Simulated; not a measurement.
The system is KAg (hypothetical), space group Pm-3m.

Symmetry: Pm-3m, No. 221, cubic system. The conventional cell has a = 4.126 Å, b = 4.126 Å, c = 4.126 Å, α = 90.00°, β = 90.00°, γ = 90.00°. Nearest to K lie 8 Ag at 3.57 Å. Nearest to Ag lie 8 K at 3.57 Å. Farther neighbours are not listed.

```xyz
2
Lattice="4.1261 0.0000 0.0000 0.0000 4.1261 0.0000 0.0000 0.0000 4.1261" Properties=species:S:1:pos:R:3 pbc="T T T"
K     2.0630    2.0630    2.0630
Ag    0.0000    0.0000    0.0000
```

Computed with an electronic-structure code: DFT PBE, scalar-relativistic, plane waves, PAW. Settings: cutoff 420 eV, 12×12×12 k-mesh, Methfessel-Paxton occupations, smearing width 0.15 eV, 4×4×4 q-mesh.

Phonopy on the run's constants, 13x13x13 mesh, Gaussian sigma 2.0 cm⁻¹.

Q: Give the modes against wavenumber at this level of theory.

The top quarter of the spectrum is 93 % motion of K, the lightest element. The most distinct maxima of the modes (Ag) lie at 21.9 and 43.8 cm⁻¹, the highest at 43.8 cm⁻¹.

The modes has structure finer than the step of the table below, so its rows give means over 5 cm⁻¹, whole bins alone (the curve runs from -10 to 135 cm⁻¹). Peaks (cm⁻¹: height): Ag 21.9: 0.0843, 43.8: 0.121; K 93.1: 0.0705, 109.6: 0.111.

Modes against wavenumber; means over each step; values in 1/cm⁻¹/cell:

```tsv
wavenumber (cm⁻¹)	Ag	K
-5	2.4e-5	7.9e-6
0	4.3e-4	8.3e-5
5	0.00242	3.4e-4
10	0.0119	0.00175
15	0.0319	0.00458
20	0.0708	0.00916
25	0.0722	0.00789
30	0.0694	0.00600
35	0.0721	0.00492
40	0.0887	0.00409
45	0.109	0.00286
50	0.0290	4.3e-4
55	4.6e-4	3.4e-6
60	0	0
65	0	1.0e-5
70	2.8e-5	0.00292
75	8.3e-4	0.0292
80	0.00365	0.0510
85	0.00679	0.0629
90	0.00778	0.0616
95	0.00616	0.0630
100	0.00451	0.0609
105	0.00486	0.0768
110	0.00564	0.100
115	0.00169	0.0391
120	1.6e-4	0.00984
125	3.1e-6	7.5e-4
130	0	2.1e-6
```

Wall times in the study that this comes from, which may hold more runs than are used here (PBE, KAg, 2 atoms, cutoff 420 eV), all on 4 threads of Intel Xeon Platinum 8488C (Sapphire Rapids), shared host:

| run | k-mesh | q-mesh | runs | wall time |
| --- | --- | --- | --- | --- |
| SCF | 6×6×6 | – | 1 | 1.5 s |
| cell relaxation | 12×12×12 | – | 2 | 3.9 to 6.1 s each |
| cell relaxation | 10×10×10 | – | 1 | 1.8 s |
| DFPT phonons | 12×12×12 | 4×4×4 | 6 | 4.8 to 5.3 min each |
| SCF | 12×12×12 | – | 5 | 0.85 to 2.1 s each |

[Logs are printed without paths, hosts, clocks, repeated set-up lines and the standing remarks that a program may print on its own settings, such as how far it seeks lower states.]

[Hosts, paths, dates, database ids (printed as entryN), source tags and the programs' standing remarks are cut or masked in the printed files.]

[A step with changed settings may run another functional than the one named; its input shows which.]
